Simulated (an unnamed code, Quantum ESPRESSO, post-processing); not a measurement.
Computed results, one entry a study.

```json
{"subject": "Ballistic transmission: Pd chain with a Cl atom bridging one bond", "lattice_ang": [[7.5, 0.0, 0.0], [0.0, 7.5, 0.0], [0.0, 0.0, 35.2]], "atoms": [["Pd", 0.5, 0.5, 0.0], ["Pd", 0.5, 0.5, 0.071], ["Pd", 0.5, 0.5, 0.142], ["Pd", 0.5, 0.5, 0.2131], ["Pd", 0.5, 0.5, 0.2841], ["Pd", 0.5, 0.5, 0.3551], ["Pd", 0.5, 0.5, 0.4261], ["Cl", 0.7203, 0.5, 0.4645], ["Pd", 0.5, 0.5, 0.5028], ["Pd", 0.5, 0.5, 0.5739], ["Pd", 0.5, 0.5, 0.6449], ["Pd", 0.5, 0.5, 0.7159], ["Pd", 0.5, 0.5, 0.7869], ["Pd", 0.5, 0.5, 0.858], ["Pd", 0.5, 0.5, 0.929]], "method": "plane-wave DFT, PBE, GBRV ultrasoft pseudopotentials (and 3 further levels or steps)", "program": "Quantum ESPRESSO 7.5, the unnamed code and post-processing", "settings_of_one_run": "cutoff 34 Ry, smearing, Marzari-Vanderbilt smearing, smearing width 0.01 Ry, SCF threshold 1.00e-7 Ry, gbrv-pbe-1.5 potentials, 1×1×3 k-mesh, mpi ranks 4, pools 1, omp threads 1", "notes": "This run has no spin polarisation although its electron count is odd. The program’s warnings: large negative density. The geometry is as built, not relaxed, and the leads are short. The chain ran without spin polarisation; chains of d metals can be magnetic.", "results": {"conductance_from_t_at_the_fermi_level_a_cell": "1.73 G₀", "lead_channels_per_spin": "4.00", "the_same_conductance_by_dft": "1.52 G₀"}}
```

Measured cost of this study's runs, whether or not they are used above (PBE, Pd14Cl, 15 atoms), on shared hosts:

| program | run | k-mesh | cutoff | hardware | wall time |
| --- | --- | --- | --- | --- | --- |
| unnamed code | SCF and transmission | 1×1×4 | 420 eV | 4 threads of Arm Neoverse V2 | 64 s |

Each time is that of one step. Some steps read the files of earlier runs, which need not all be listed here.

[Logs are printed without paths, hosts, clocks, repeated set-up lines and the standing remarks that a program may print on its own settings, such as how far it seeks lower states.]

[Hosts, paths, dates, database ids (printed as entryN), source tags and the programs' standing remarks are cut or masked in the printed files.]

[Maps of the electrostatic potential energy from the unnamed code leave out the sawtooth potential of an applied field or a dipole correction, so their vacuum need not be flat; planar profiles and work functions include it.]
